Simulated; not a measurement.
# The 1T-SiSe2 bilayer (AA) between two gates, part 2 of 2

Aim: charge, voltage and capacitance of the 1T-SiSe2 bilayer (AA) in a field-effect set-up.

Plane-wave DFT, LDA, built-in PAW.

So far. Step 9 (Gated layer, added electrons -10×10¹³ per cm²): Against the uncharged case this takes -3.82 V.

## (11) Relaxing the charged layer, added electrons -10×10¹³ per cm²

This step: plane-wave DFT, LDA, built-in PAW.

The charge changes the bonds and the gates pull on the outer atoms, so the atoms are relaxed, with one height held.

File input.yaml:

```yaml
crystal:
  lattice:
    - [3.4423157592, 0.0, 0.0]
    - [-1.7211578796, 2.9811328953, 0.0]
    - [0.0, 0.0, 45.5237669331]
  atoms:
    - { symbol: Se, position: [0.6666666667, 0.3333333333, 0.4030861512] }
    - { symbol: Si, position: [0.0, 0.0, 0.4343430654] }
    - { symbol: Se, position: [0.3333333333, 0.6666666667, 0.4656473765] }
    - { symbol: Se, position: [0.6666666667, 0.3333333333, 0.5343526235] }
    - { symbol: Si, position: [0.0, 0.0, 0.5656569346] }
    - { symbol: Se, position: [0.3333333333, 0.6666666667, 0.5969138488] }
  periodic: [true, true, false]
  symmetry: { detect: true }
total_charge: 0.10262
kpoints:
  mp_grid: { grid: [18, 18, 1] }
hamiltonian:
  xc: lda
scf:
  occupations: { method: fermi_dirac, width: 0.05 }
  convergence: { dr2_threshold: 1.0e-09 }
relax:
  f_tol: 0.003
  max_steps: 50
  constraints: [{ site: 3, fix: z }]
external_charges:
  - { charge: 0, barrier: 10, axis: 3, height: 30.674, sigma: 0.25 }
  - { charge: -0.05131, axis: 3, height: 32.174, sigma: 0.5 }
  - { charge: 0, barrier: 10, axis: 3, height: 14.85, sigma: 0.25 }
  - { charge: -0.05131, axis: 3, height: 13.35, sigma: 0.5 }
output:
  write_potential: true
  write_density: true
  volumetric_format: npy
```

The run is started by

```bash
$ dft run input.yaml --threads 4 --pin off --max-ram 12288MiB --backend cpu --events-out ev --progress --plain --runs-dir out
```

The job ended after 89 s (4 threads of Arm Neoverse V1, shared host; peak memory 1 GiB; 5.9 min of CPU time).

The steps of the relaxation:

| step | energy less that of the first step (eV) | largest force component (eV/Å) |
| --- | --- | --- |
| 1 | 0.0000 | 0.1463 |
| 2 | -0.0026 | 0.0591 |
| 3 | -0.0031 | 0.0080 |
| 4 | -0.0031 | 0.0005 |

Forces are held to the 6 operations that the run works with; a distortion that breaks them can't arise in this run.

The atoms that moved most (Å):

| atom | dx | dy | dz | length |
| --- | --- | --- | --- | --- |
| Se1 | 0.000 | 0.000 | -0.073 | 0.073 |
| Si2 | 0.000 | 0.000 | -0.070 | 0.070 |
| Se3 | 0.000 | 0.000 | -0.056 | 0.056 |
| Se6 | 0.000 | 0.000 | 0.017 | 0.017 |
| Si5 | 0.000 | 0.000 | 0.014 | 0.014 |

Final coordinates:

```xyz
6
Lattice="3.4423 0.0000 0.0000 -1.7212 2.9811 0.0000 0.0000 0.0000 45.5238" Properties=species:S:1:pos:R:3
Se    1.7212    0.9937   18.2774
Si    0.0000    0.0000   19.7031
Se    0.0000    1.9874   21.1417
Se    1.7212    0.9937   24.3257
Si    0.0000    0.0000   25.7644
Se    0.0000    1.9874   27.1903
```

This step gave:

* energy at zero smearing: -22751.6966 eV
* potential beyond the upper barrier and gate, less the barrier, from the Fermi level: 9.284 eV

The relaxation took 4 steps and lowered the energy by 0.0031 eV; the largest force on the free atoms ends at 4.5e-4 eV/Å.

## (12) Relaxing the charged layer, added electrons 10×10¹³ per cm²

Edit input.yaml of step 11 so:

```diff
@@ -14,3 +14,3 @@
   symmetry: { detect: true }
-total_charge: 0.10262
+total_charge: -0.10262
 kpoints:
@@ -28,5 +28,5 @@
   - { charge: 0, barrier: 10, axis: 3, height: 30.674, sigma: 0.25 }
-  - { charge: -0.05131, axis: 3, height: 32.174, sigma: 0.5 }
+  - { charge: 0.05131, axis: 3, height: 32.174, sigma: 0.5 }
   - { charge: 0, barrier: 10, axis: 3, height: 14.85, sigma: 0.25 }
-  - { charge: -0.05131, axis: 3, height: 13.35, sigma: 0.5 }
+  - { charge: 0.05131, axis: 3, height: 13.35, sigma: 0.5 }
 output:
```

Elapsed: 69 s, on 4 threads; peak memory 1 GiB; 4.5 min of CPU time.

Relaxation path:

| step | energy less that of the first step (eV) | largest force component (eV/Å) |
| --- | --- | --- |
| 1 | 0.0000 | 0.1035 |
| 2 | -0.0011 | 0.0216 |
| 3 | -0.0012 | 0.0022 |

The run keeps the 6 symmetry operations that it works with, so distortions that break them were not tested.

The atoms that moved most (Å):

| atom | dx | dy | dz | length |
| --- | --- | --- | --- | --- |
| Se3 | 0.000 | 0.000 | -0.059 | 0.059 |
| Se1 | 0.000 | 0.000 | -0.057 | 0.057 |
| Si2 | 0.000 | 0.000 | -0.053 | 0.053 |
| Si5 | 0.000 | 0.000 | -0.006 | 0.006 |

Final coordinates:

```xyz
6
Lattice="3.4423 0.0000 0.0000 -1.7212 2.9811 0.0000 0.0000 0.0000 45.5238" Properties=species:S:1:pos:R:3
Se    1.7212    0.9937   18.2926
Si    0.0000    0.0000   19.7202
Se    0.0000    1.9874   21.1391
Se    1.7212    0.9937   24.3257
Si    0.0000    0.0000   25.7446
Se    0.0000    1.9874   27.1721
```

Numbers from this step:

| Quantity | Value |
| --- | --- |
| energy at zero smearing | -22752.8302 eV |
| potential beyond the upper barrier and gate, less the barrier, from the Fermi level | 1.759 eV |

The relaxation took 3 steps and lowered the energy by 0.0012 eV; the largest force on the free atoms ends at 0.0022 eV/Å.

## (13) A changed input: scf.n_extra_bands = 1

A run with a changed input: it repeats the earlier run at 1 × 10¹³ added electrons per cm² with scf.n_extra_bands to 1.

input.yaml, the sections that differ from step 12:

```yaml
total_charge: -0.010262
kpoints:
  mp_grid: { grid: [36, 36, 1] }
scf:
  occupations: { method: fermi_dirac, width: 0.05 }
  convergence: { dr2_threshold: 1.0e-10 }
  n_extra_bands: 1
output:
  forces: true
  eigenvalues: true
  write_potential: true
  write_density: true
  volumetric_format: npy
external_charges:
  - { charge: 0, barrier: 10, axis: 3, height: 30.674, sigma: 0.25 }
  - { charge: 0.005131, axis: 3, height: 32.174, sigma: 0.5 }
  - { charge: 0, barrier: 10, axis: 3, height: 14.85, sigma: 0.25 }
  - { charge: 0.005131, axis: 3, height: 13.35, sigma: 0.5 }
# crystal, hamiltonian: as in step 12
# relax: removed
```

Elapsed: 1.8 min, on 4 threads; peak memory 1.8 GiB.

This step gave:

- energy at zero smearing: -22752.5056 eV
- potential beyond the upper barrier and gate, less the barrier, from the Fermi level: 5.070 eV

| quantity | this run | earlier run | difference |
| --- | --- | --- | --- |
| potential beyond the upper barrier and gate, less the barrier, from the Fermi level (eV) | 5.070 | 5.070 | 0 |

Nothing in the table moves by 0.01 in its unit. The run took 14 SCF cycles against 13.

## (14) Varying the input: scf.mixing.preconditioner = "none"

Another changed input: it repeats the earlier run at 1 × 10¹³ added electrons per cm² with scf.mixing.preconditioner to none.

Edit input.yaml of step 13 so:

```diff
@@ -22,3 +22,3 @@
   convergence: { dr2_threshold: 1.0e-10 }
-  n_extra_bands: 1
+  mixing: { preconditioner: none }
 output:
```

It took 2.1 min on 4 threads; peak memory 1.9 GiB.

This step gave:

| Item | Value |
| --- | --- |
| potential beyond the upper barrier and gate, less the barrier, from the Fermi level | 5.07 eV |

| quantity | this run | earlier run | difference |
| --- | --- | --- | --- |
| potential beyond the upper barrier and gate, less the barrier, from the Fermi level (eV) | 5.07 | 5.070 | 7.3e-5 |

Nothing in the table moves by 0.01 in its unit. The run took 16 SCF cycles against 13.

## (15) Results

```yaml
gap_with_uncharged_gates: 0.305 eV
gate_voltage_at_10x1e13_holes_per_cm2: -3.82 V
gate_voltage_at_10x1e13_electrons_per_cm2: +3.77 V
total_capacitance_near_6p5x1e13_holes_per_cm2: 4.32 µF/cm²
```

**Reading.** Putting 10×10¹³ holes per cm² on the layer takes -3.82 V on the gates; how far the Fermi level moves against the bands is taken for single layers without spin and with an even electron count alone. Between the first holes and the first electrons the voltage runs over 0.91 V: the drop across the plates for that charge, plus the way of the Fermi level through the region of the 0.30 eV gap. The zero of the voltage lies where the smearing puts the uncharged Fermi level. Plates 5 Å apart on both sides would give 3.54 µF/cm² in vacuum; the computed total runs from 3.5 to 4.41 µF/cm². A value over that of the plates means that the screening charge has its centre outside the outer atoms; a low density of states works the other way. Few carriers sample few k-points, so the slopes at the lowest densities depend on the mesh and on the temperature. The gates are charged sheets behind model barriers, not atoms. Spin-orbit coupling is left out.

[Logs are printed without paths, hosts, clocks, repeated set-up lines and the standing remarks that a program may print on its own settings, such as how far it seeks lower states.]

[Hosts, paths, dates, database ids (printed as entryN), source tags and the programs' standing remarks are cut or masked in the printed files.]

[Maps of the electrostatic potential energy from the program leave out the sawtooth potential of an applied field or a dipole correction, so their vacuum need not be flat; planar profiles and work functions include it.]
